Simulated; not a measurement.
**B on Ag(110): change of the work function**

Aim: the work function of Ag(110) at several coverages of B (shortbridge site), and the dipole that each adsorbate carries.

Program: an electronic-structure code. Level of theory: plane-wave DFT, PBE, built-in PAW, in the first sound run; inputs show where later runs differ. Results are calculated unless marked as measured.

Most raw output is cut from this account.

**1. Set-up**

The cell holds 5 atoms: 5 Ag. Cell: a = 4.090 Å, b = 2.892 Å, c = 23.784 Å, α = 90.0°, β = 90.0°, γ = 90.0°. Vacuum lies along c.

Structure file:

```cif
data_structure
_symmetry_space_group_name_H-M 'P 1'
_symmetry_Int_Tables_number 1
_cell_length_a 4.0900
_cell_length_b 2.8921
_cell_length_c 23.7841
_cell_angle_alpha 90.000
_cell_angle_beta 90.000
_cell_angle_gamma 90.000
_cell_volume 281.33
loop_
_atom_site_label
_atom_site_type_symbol
_atom_site_fract_x
_atom_site_fract_y
_atom_site_fract_z
_atom_site_occupancy
Ag1 Ag 0.00000 0.00000 0.37840 1
Ag2 Ag 0.50000 0.50000 0.43920 1
Ag3 Ag 0.00000 0.00000 0.50000 1
Ag4 Ag 0.50000 0.50000 0.56080 1
Ag5 Ag 0.00000 0.00000 0.62160 1
```

**2. The clean slab**

The bare slab comes first, as the zero from which every change is counted. The two lowest layers are held at bulk places and the upper ones relax. The dipole correction removes the false field that a one-sided slab makes across the periodic vacuum, so each face gets a flat vacuum level of its own.

input.yaml reads:

```yaml
crystal:
  lattice:
    - [4.09, 0.0, 0.0]
    - [0.0, 2.8920667351, 0.0]
    - [0.0, 0.0, 23.7841334701]
  atoms:
    - { symbol: Ag, position: [0.0, 0.0, 0.3784035273] }
    - { symbol: Ag, position: [0.5, 0.5, 0.4392017637] }
    - { symbol: Ag, position: [0.0, 0.0, 0.5] }
    - { symbol: Ag, position: [0.5, 0.5, 0.5607982363] }
    - { symbol: Ag, position: [0.0, 0.0, 0.6215964727] }
kpoints:
  mp_grid: { grid: [7, 10, 1] }
hamiltonian:
  xc: pbe
scf:
  occupations: { method: fermi_dirac, width: 0.1 }
  convergence: { dr2_threshold: 1.0e-08 }
efield:
  axis: 3
  dipole_correction: true
  ramp_position: 0.97
  ramp_width: 0.06
relax:
  f_tol: 0.02
  max_steps: 60
  constraints: [{ sites: [0, 1] }]
output:
  write_potential: true
  write_density: true
  volumetric_format: npy
```

Launch:

```bash
$ dft run input.yaml --threads 4 --pin off --max-ram 12288MiB --backend cpu --events-out ev --progress --plain --runs-dir out
```

It took 27 s on 4 threads of Arm Neoverse V1, shared host; peak memory 0.73 GiB.

The steps of the relaxation:

| step | energy less that of the first step (eV) | largest force component (eV/Å) |
| --- | --- | --- |
| 1 | 0.0000 | 0.3613 |
| 2 | -0.0175 | 0.0818 |
| 3 | -0.0198 | 0.0088 |

The run keeps the 4 symmetry operations that it works with, so distortions that break them were not tested.

The atoms that moved most (Å):

```csv
atom,dx,dy,dz,length
Ag4,0.000,0.000,0.125,0.125
Ag5,0.000,0.000,0.057,0.057
Ag3,0.000,0.000,0.044,0.044
```

This step gave:

- energy at zero smearing: -37951.4209 eV
- work function, upper face: 4.204 eV
- dipole along the normal: -0.001004 e·Å

Running mean over 1.446 Å of the planar mean; the ramp of the sawtooth is left out. Table of electron's electrostatic potential energy less the Fermi level by z:

| z (Å) | electron's electrostatic potential energy less the Fermi level (eV) |
| --- | --- |
| 3.0 | 4.19 |
| 3.5 | 4.19 |
| 4.0 | 4.19 |
| 4.5 | 4.19 |
| 5.0 | 4.19 |
| 5.5 | 4.18 |
| 6.0 | 4.17 |
| 6.5 | 4.11 |
| 7.0 | 3.92 |
| 7.5 | 3.16 |
| 8.0 | 0.841 |
| 8.5 | -2.47 |
| 9.0 | -4.89 |
| 9.5 | -5.68 |
| 10.0 | -5.83 |
| 10.5 | -5.79 |
| 11.0 | -5.69 |
| 11.5 | -5.69 |
| 12.0 | -5.63 |
| 12.5 | -5.47 |
| 13.0 | -5.54 |
| 13.5 | -5.97 |
| 14.0 | -6.24 |
| 14.5 | -5.95 |
| 15.0 | -4.47 |
| 15.5 | -1.45 |
| 16.0 | 1.76 |
| 16.5 | 3.56 |
| 17.0 | 4.02 |
| 17.5 | 4.15 |
| 18.0 | 4.19 |
| 18.5 | 4.20 |
| 19.0 | 4.20 |
| 19.5 | 4.20 |
| 20.0 | 4.20 |
| 20.5 | 4.20 |

The relaxation took 3 steps and lowered the energy by 0.020 eV; the largest force on the free atoms ends at 0.0088 eV/Å.

The work function of the upper face is 4.20 eV.

**3. The covered slab, k-mesh 4×5×1, coverage 0.25 ML**

System of this step: Ag20B (B/Ag(110)). The cell holds 21 atoms: 20 Ag and 1 B. Cell: a = 8.180 Å, b = 5.784 Å, c = 25.617 Å, α = 90.0°, β = 90.0°, γ = 90.0°. Vacuum lies along c.

The clean slab as it ended is repeated in the plane and the adsorbate is set on one face; the cell's size fixes the coverage, and the k-mesh shrinks with it to keep the sampling density about even. Adsorbate and upper layers relax, since the dipole depends on the height.

input.yaml reads:

```yaml
crystal:
  lattice:
    - [8.18, 0.0, 0.0]
    - [0.0, 5.7841334702, 0.0]
    - [0.0, 0.0, 25.6172616083]
  atoms:
    - { symbol: Ag, position: [0.0, 0.0, 0.3513256076] }
    - { symbol: Ag, position: [0.25, 0.25, 0.4077732245] }
    - { symbol: Ag, position: [0.0, 0.0, 0.4659453225] }
    - { symbol: Ag, position: [0.25, 0.25, 0.5255371925] }
    - { symbol: Ag, position: [0.0, 0.0, 0.5793581027] }
    - { symbol: Ag, position: [0.0, 0.5, 0.3513256076] }
    - { symbol: Ag, position: [0.25, 0.75, 0.4077732245] }
    - { symbol: Ag, position: [0.0, 0.5, 0.4659453225] }
    - { symbol: Ag, position: [0.25, 0.75, 0.5255371925] }
    - { symbol: Ag, position: [0.0, 0.5, 0.5793581027] }
    - { symbol: Ag, position: [0.5, 0.0, 0.3513256076] }
    - { symbol: Ag, position: [0.75, 0.25, 0.4077732245] }
    - { symbol: Ag, position: [0.5, 0.0, 0.4659453225] }
    - { symbol: Ag, position: [0.75, 0.25, 0.5255371925] }
    - { symbol: Ag, position: [0.5, 0.0, 0.5793581027] }
    - { symbol: Ag, position: [0.5, 0.5, 0.3513256076] }
    - { symbol: Ag, position: [0.75, 0.75, 0.4077732245] }
    - { symbol: Ag, position: [0.5, 0.5, 0.4659453225] }
    - { symbol: Ag, position: [0.75, 0.75, 0.5255371925] }
    - { symbol: Ag, position: [0.5, 0.5, 0.5793581027] }
    - { symbol: B, position: [0.0, 0.25, 0.6486743924] }
kpoints:
  mp_grid: { grid: [4, 5, 1] }
hamiltonian:
  xc: pbe
scf:
  occupations: { method: fermi_dirac, width: 0.1 }
  convergence: { dr2_threshold: 1.0e-08 }
efield:
  axis: 3
  dipole_correction: true
  ramp_position: 0.97
  ramp_width: 0.06
relax:
  f_tol: 0.02
  max_steps: 60
  constraints: [{ sites: [0, 1, 5, 6, 10, 11, 15, 16] }]
output:
  bader: true
  dos: { projected: true, e_range: [-8, 4] }
  write_potential: true
  write_density: true
  volumetric_format: npy
  elf: true
```

The job ended after 9.3 min (4 threads; peak memory 6.1 GiB; 36 min of CPU time).

Relaxation path:

```
step  energy less that of the first step (eV)  largest force component (eV/Å)
   1                                   0.0000                          1.4212
   2                                  -0.2353                          0.8452
   3                                  -0.2812                          0.5165
   4                                  -0.3047                          0.0420
   5                                  -0.3053                          0.0052
```

Forces are held to the 4 operations that the run works with; a distortion that breaks them can't arise in this run.

The atoms that moved most (Å):

```csv
atom,dx,dy,dz,length
B21,0.000,0.000,-0.327,0.327
Ag10,0.000,0.071,0.064,0.095
Ag5,0.000,-0.071,0.064,0.095
Ag8,0.000,0.002,0.034,0.034
Ag3,0.000,-0.002,0.034,0.034
Ag15,0.000,0.004,0.025,0.026
Ag20,0.000,-0.004,0.025,0.026
Ag19,-0.018,0.000,0.003,0.018
```

Final coordinates:

```xyz
21
Lattice="8.1800 0.0000 0.0000 0.0000 5.7841 0.0000 0.0000 0.0000 25.6173" Properties=species:S:1:pos:R:3
Ag    0.0000    0.0000    9.0000
Ag    2.0450    1.4460   10.4460
Ag    0.0000   -0.0021   11.9703
Ag    2.0469    1.4460   13.4755
Ag    0.0000   -0.0706   14.9059
Ag    0.0000    2.8921    9.0000
Ag    2.0450    4.3381   10.4460
Ag    0.0000    2.8942   11.9703
Ag    2.0632    4.3381   13.4658
Ag    0.0000    2.9626   14.9059
Ag    4.0900    0.0000    9.0000
Ag    6.1350    1.4460   10.4460
Ag    4.0900    0.0029   11.9438
Ag    6.1331    1.4460   13.4755
Ag    4.0900    0.0036   14.8669
Ag    4.0900    2.8921    9.0000
Ag    6.1350    4.3381   10.4460
Ag    4.0900    2.8892   11.9438
Ag    6.1168    4.3381   13.4658
Ag    4.0900    2.8885   14.8669
B     0.0000    1.4460   16.2902
```

This step gave:

| Property | Result |
| --- | --- |
| energy at zero smearing | -151958.1105 eV |
| work function, upper face | 4.741 eV |
| work function, lower face | 4.221 eV |
| dipole along the normal | -0.1359 e·Å |
| step between the vacuum levels | 0.5197 eV |

Running mean over 1.446 Å of the planar mean; the ramp of the sawtooth is left out. Table of electron's electrostatic potential energy less the Fermi level by z:

```csv
z (Å),electron's electrostatic potential energy less the Fermi level (eV)
3.0,4.22
3.5,4.22
4.0,4.22
4.5,4.22
5.0,4.22
5.5,4.21
6.0,4.20
6.5,4.14
7.0,3.95
7.5,3.18
8.0,0.835
8.5,-2.50
9.0,-4.94
9.5,-5.73
10.0,-5.88
10.5,-5.78
11.0,-5.61
11.5,-5.60
12.0,-5.65
12.5,-5.57
13.0,-5.62
13.5,-5.93
14.0,-6.13
14.5,-5.94
15.0,-4.78
15.5,-2.30
16.0,0.552
16.5,2.55
17.0,3.65
17.5,4.39
18.0,4.65
18.5,4.72
19.0,4.73
19.5,4.74
20.0,4.74
20.5,4.74
21.0,4.74
21.5,4.74
22.0,4.74
22.5,4.74
```

The density of states has structure finer than the step of the table below, so its rows give means over 0.25 eV, whole bins alone (the curve runs from -8 to 1.98 eV). Peaks (eV: height): -4.960: 97.1, -4.900: 115, -4.300: 94.1, -4.210: 104, -3.820: 94.2, -3.280: 117, -3.130: 92.6.

Density of states against energy, zero at the Fermi level; means over each step:

| energy (eV) | density of states (states/eV a cell) |
| --- | --- |
| -7.75 | 2.07 |
| -7.50 | 0 |
| -7.25 | 0 |
| -7.00 | 0.126 |
| -6.75 | 2.19 |
| -6.50 | 2.63 |
| -6.25 | 4.55 |
| -6.00 | 21.1 |
| -5.75 | 53.6 |
| -5.50 | 56.7 |
| -5.25 | 48.3 |
| -5.00 | 68.6 |
| -4.75 | 62.3 |
| -4.50 | 63.6 |
| -4.25 | 76.6 |
| -4.00 | 57.9 |
| -3.75 | 72.8 |
| -3.50 | 70.7 |
| -3.25 | 79.1 |
| -3.00 | 74.2 |
| -2.75 | 18.3 |
| -2.50 | 5.13 |
| -2.25 | 3.04 |
| -2.00 | 5.88 |
| -1.75 | 3.03 |
| -1.50 | 6.10 |
| -1.25 | 5.14 |
| -1.00 | 8.29 |
| -0.75 | 5.74 |
| -0.50 | 6.25 |
| -0.25 | 7.99 |
| 0.00 | 6.06 |
| 0.25 | 8.96 |
| 0.50 | 5.02 |
| 0.75 | 6.82 |
| 1.00 | 9.29 |
| 1.25 | 7.39 |
| 1.50 | 8.90 |
| 1.75 | 6.54 |

Projected DOS per atom over height of the atomic layer and energy from the Fermi level. Layers: Ag4 Ag4 Ag4 Ag4 Ag4 B from below.

Ten even steps from '_' (0.00 states/eV) to '@' (5.05 states/eV), each cell a mean:
```
__________..
__________--
__________--
__________::
__________::
__________..
__________..
____________
____________
____________
------::::__
@@##**##**__
%%++******__
%%++******__
++**++****__
==**==****__
::**##++++__
__::==--::__
____________
____________
____________
__________::
```
Columns: height of the atomic layer (Å) from 9 to 16.3; rows upwards: energy from the Fermi level (eV) from -7.96 to 1.95.

Valence density in the cb plane at fractional x = 0.000, with atoms of Ag and B within 0.2 Å of it. It is the smooth field of the valence electrons, not physical close to the nuclei.

Ten steps, logarithmic in the rise over the least value, from '0' (0 e/Å³) to '9' (19 e/Å³), each cell a mean:
```
03689852125898621258996310000000000000000000
01466531113565311136764100000000000000000000
00123211011232110112332100000000000000000000
00111110001111100111211000000000000000000000
00123211011232110112332100000000000000000000
01466531113666311136764200000000000000000000
03689852125898621258996310000000000000000000
13799852126999621258996311000000000000000000
02578741124787521146774321100000000000000000
01244321112444211123433332100000000000000000
00112110001121110011123322210000000000000000
00112110001121110011123322210000000000000000
01244321112444211123433332100000000000000000
02578741124787521146774321100000000000000000
13799852126999621258996311000000000000000000
```
Columns run along c (16.0 Å, from fractional 0.30 to 0.92 of the cell), rows up along b (5.8 Å). Atoms in or near the plane, at fractional coordinates: Ag at (0.35, 0.00), Ag at (0.47, 0.00), Ag at (0.58, 0.99), Ag at (0.35, 0.50), Ag at (0.47, 0.50), Ag at (0.58, 0.51), B at (0.64, 0.25).

Electrostatic potential energy in the cb plane at fractional x = 0.000, with atoms of Ag and B within 0.2 Å of it. With pseudopotentials it is smooth inside the atoms' cores, unlike the true potential.

Ten even steps from '0' (-40 eV) to '9' (7 eV), each cell a mean:
```
97300158984101479840003799999999999999999999
98633479986434689863225899999999999999999999
99877899998777899987678999999999999999999999
99998999999989999998889999999999999999999999
99877899998777899987668999999999999999999999
98633479986323689863225899999999999999999999
97300158984101479841003799999999999999999999
97200148973000379841003799999999999999999999
97421268985212589863124788999999999999999999
99755689998656799987666435899999999999999999
99988899999888999999886000699999999999999999
99988899999888999999886000699999999999999999
99755689998656899987666435899999999999999999
97411268985212589863124788999999999999999999
96200148973000379840002799999999999999999999
```
Columns run along c (16.0 Å, from fractional 0.30 to 0.92 of the cell; values clipped at the 3rd and 97th percentile), rows up along b (5.8 Å). Atoms in or near the plane, at fractional coordinates: Ag at (0.35, 0.00), Ag at (0.47, 0.00), Ag at (0.58, 0.99), Ag at (0.35, 0.50), Ag at (0.47, 0.50), Ag at (0.58, 0.51), B at (0.64, 0.25).

ELF in the cb plane at fractional x = 0.000, with atoms of Ag and B within 0.2 Å of it. It is the smooth field of the valence electrons, not physical close to the nuclei.

Ten even steps from '0' (0.00) to '9' (0.93), each cell a mean:
```
12577642124676421246875222221000000000000000
12345421112454311124553211100000000000000000
11222211111222111112222211000000000000000000
11111111111111111111222111000000000000000000
11222211111222111112222211000000000000000000
12345421112454311124553221100000000000000000
12577642124676421246875222321000000000000000
13578642124787521246874235654210000000000000
12466531113565321235653478987521000000000000
11233321112333211122335789998641000000000000
11111111111111111111236425999752000000000000
11111111111111111111236425999752000000000000
11233321112333211122335789998641000000000000
12466531113565321235653478987521000000000000
13578642124787521246875235654210000000000000
```
Columns run along c (16.0 Å, from fractional 0.30 to 0.92 of the cell), rows up along b (5.8 Å). Atoms in or near the plane, at fractional coordinates: Ag at (0.35, 0.00), Ag at (0.47, 0.00), Ag at (0.58, 0.99), Ag at (0.35, 0.50), Ag at (0.47, 0.50), Ag at (0.58, 0.51), B at (0.64, 0.25).

The relaxation took 5 steps and lowered the energy by 0.31 eV; the largest force on the free atoms ends at 0.0052 eV/Å.

By hand: a sheet of dipoles makes a step −p/(ε₀A) in the electron's potential. With e/ε₀ = 180.95 V·Å, p = -0.1359 e·Å and A = 47.31 Å², that is −180.95 × (-0.1359) / 47.31 = +0.520 eV, and the two vacuum levels of the run differ by +0.520 eV.

The covered face has 4.74 eV, +0.54 eV against the clean one; the bare back face has moved by +0.03 eV, a measure of how thin the slab is.

**4. Adsorbate added, k-mesh 4×5×1, coverage 0.5 ML**

System of this step: Ag10B (B/Ag(110)). The cell holds 22 atoms: 20 Ag and 2 B. Cell: a = 8.180 Å, b = 5.784 Å, c = 25.617 Å, α = 90.0°, β = 90.0°, γ = 90.0°. Vacuum lies along c.

Another coverage, to see how the dipoles act on each other as their distance changes.

Changes to input.yaml since step 3:

```diff
@@ -27,2 +27,3 @@
     - { symbol: B, position: [0.0, 0.25, 0.6486743924] }
+    - { symbol: B, position: [0.5, 0.75, 0.6486743924] }
 kpoints:
@@ -49,2 +50 @@
   volumetric_format: npy
-  elf: true
```

It took 9.4 min on 4 threads; peak memory 6.1 GiB; 36 min of CPU time.

Step by step:

```
step  energy less that of the first step (eV)  largest force component (eV/Å)
   1                                   0.0000                          1.4103
   2                                  -0.4647                          0.8392
   3                                  -0.5435                          0.5739
   4                                  -0.6008                          0.0601
   5                                  -0.6019                          0.0030
```

Forces are held to the 8 operations that the run works with; a distortion that breaks them can't arise in this run.

The atoms that moved most (Å):

```csv
atom,dx,dy,dz,length
B21,0.000,0.000,-0.334,0.334
B22,0.000,0.000,-0.334,0.334
Ag10,0.000,0.072,0.056,0.091
Ag5,0.000,-0.072,0.056,0.091
Ag15,0.000,0.072,0.056,0.091
Ag20,0.000,-0.072,0.056,0.091
Ag8,0.000,0.004,0.021,0.021
Ag18,0.000,-0.004,0.021,0.021
```

Final coordinates:

```cif
data_structure
_symmetry_space_group_name_H-M 'P 1'
_symmetry_Int_Tables_number 1
_cell_length_a 8.1800
_cell_length_b 5.7841
_cell_length_c 25.6173
_cell_angle_alpha 90.000
_cell_angle_beta 90.000
_cell_angle_gamma 90.000
_cell_volume 1212.06
loop_
_atom_site_label
_atom_site_type_symbol
_atom_site_fract_x
_atom_site_fract_y
_atom_site_fract_z
_atom_site_occupancy
Ag1 Ag 0.00000 0.00000 0.35133 1
Ag2 Ag 0.25000 0.25000 0.40777 1
Ag3 Ag 0.00000 0.99933 0.46676 1
Ag4 Ag 0.24826 0.25000 0.52503 1
Ag5 Ag 0.00000 0.98760 0.58154 1
Ag6 Ag 0.00000 0.50000 0.35133 1
Ag7 Ag 0.25000 0.75000 0.40777 1
Ag8 Ag 0.00000 0.50067 0.46676 1
Ag9 Ag 0.25174 0.75000 0.52503 1
Ag10 Ag 0.00000 0.51240 0.58154 1
Ag11 Ag 0.50000 0.00000 0.35133 1
Ag12 Ag 0.75000 0.25000 0.40777 1
Ag13 Ag 0.50000 0.00067 0.46676 1
Ag14 Ag 0.75174 0.25000 0.52503 1
Ag15 Ag 0.50000 0.01240 0.58154 1
Ag16 Ag 0.50000 0.50000 0.35133 1
Ag17 Ag 0.75000 0.75000 0.40777 1
Ag18 Ag 0.50000 0.49933 0.46676 1
Ag19 Ag 0.74826 0.75000 0.52503 1
Ag20 Ag 0.50000 0.48760 0.58154 1
B21 B 0.00000 0.25000 0.63565 1
B22 B 0.50000 0.75000 0.63565 1
```

Numbers from this step:

```
energy at zero smearing        : -152110.5018 eV
work function, upper face      : 5.090 eV
work function, lower face      : 4.220 eV
dipole along the normal        : -0.2276 e·Å
step between the vacuum levels : 0.8704 eV
```

The density of states has structure finer than the step of the table below, so its rows give means over 0.25 eV, whole bins alone (the curve runs from -8 to 1.98 eV). Peaks (eV: height): -5.410: 95.3, -4.960: 194, -4.810: 98.8, -4.300: 121, -4.210: 147, -3.820: 99.1, -3.550: 95.4.

The density of states by energy, zero at the Fermi level; means over each step:

energy (eV), density of states (states/eV a cell) and a bar:
```
    -7.75          6 ##
    -7.50          0 
    -7.25          0 
    -7.00          0 
    -6.75          2 #
    -6.50          3 #
    -6.25          8 ###
    -6.00         29 ###########
    -5.75         58 ######################
    -5.50         65 #########################
    -5.25         49 ###################
    -5.00         79 ##############################
    -4.75         67 ##########################
    -4.50         63 ########################
    -4.25         75 #############################
    -4.00         57 ######################
    -3.75         72 ###########################
    -3.50         71 ###########################
    -3.25         74 ############################
    -3.00         60 #######################
    -2.75         17 ######
    -2.50          6 ##
    -2.25          3 #
    -2.00          7 ###
    -1.75          3 #
    -1.50          6 ##
    -1.25          6 ##
    -1.00          6 ##
    -0.75          6 ##
    -0.50          9 ###
    -0.25          7 ###
     0.00         10 ####
     0.25          6 ##
     0.50         10 ####
     0.75          8 ###
     1.00          9 ###
     1.25         11 ####
     1.50          9 ###
     1.75          8 ###
```

Projected DOS per atom over height of the atomic layer and energy from the Fermi level. Layers: Ag4 Ag4 Ag4 Ag4 Ag4 B2 from below.

Values in states/eV, 22 rows by 6 columns, each cell a mean:
```
0.26 0.21 0.16 0.24 0.16 0.90
0.26 0.18 0.17 0.15 0.17 1.86
0.20 0.17 0.16 0.11 0.13 1.58
0.26 0.19 0.21 0.13 0.17 1.34
0.24 0.24 0.20 0.27 0.24 1.17
0.33 0.20 0.27 0.19 0.24 0.98
0.31 0.21 0.22 0.18 0.28 0.56
0.27 0.21 0.20 0.20 0.23 0.41
0.19 0.23 0.24 0.24 0.15 0.24
0.17 0.15 0.11 0.19 0.14 0.19
1.87 1.68 1.26 1.18 0.39 0.51
5.06 3.99 3.60 4.00 1.26 0.28
4.27 2.84 3.12 3.82 2.24 0.33
4.50 2.51 3.35 3.12 2.74 0.29
2.99 3.38 2.88 2.95 4.06 0.27
2.32 3.66 2.29 2.61 4.00 0.27
1.21 3.21 3.67 2.61 3.77 0.39
0.34 1.30 2.18 2.07 2.41 0.22
0.05 0.17 0.31 0.26 0.26 0.05
0.02 0.07 0.09 0.06 0.03 0.01
0.00 0.00 0.00 0.00 0.00 0.00
0.00 0.00 0.01 0.03 0.79 1.40
```
Columns: height of the atomic layer (Å) from 9 to 16.3; rows upwards: energy from the Fermi level (eV) from -7.96 to 1.95.

The relaxation took 5 steps and lowered the energy by 0.60 eV; the largest force on the free atoms ends at 0.0030 eV/Å.

The covered face has 5.09 eV, +0.89 eV against the clean one; the bare back face has moved by +0.03 eV, a measure of how thin the slab is.

[end of part 1 of 2]

[Logs are printed without paths, hosts, clocks, repeated set-up lines and the standing remarks that a program may print on its own settings, such as how far it seeks lower states.]

[Hosts, paths, dates, database ids (printed as entryN), source tags and the programs' standing remarks are cut or masked in the printed files.]

[Maps of the electrostatic potential energy from the program leave out the sawtooth potential of an applied field or a dipole correction, so their vacuum need not be flat; planar profiles and work functions include it.]

[The density of states shown here was stored with 400 of the rows of the run's finer table, so its peaks can read low, often by over a quarter, or be missed, and its means over a window can be off by a tenth or more.]
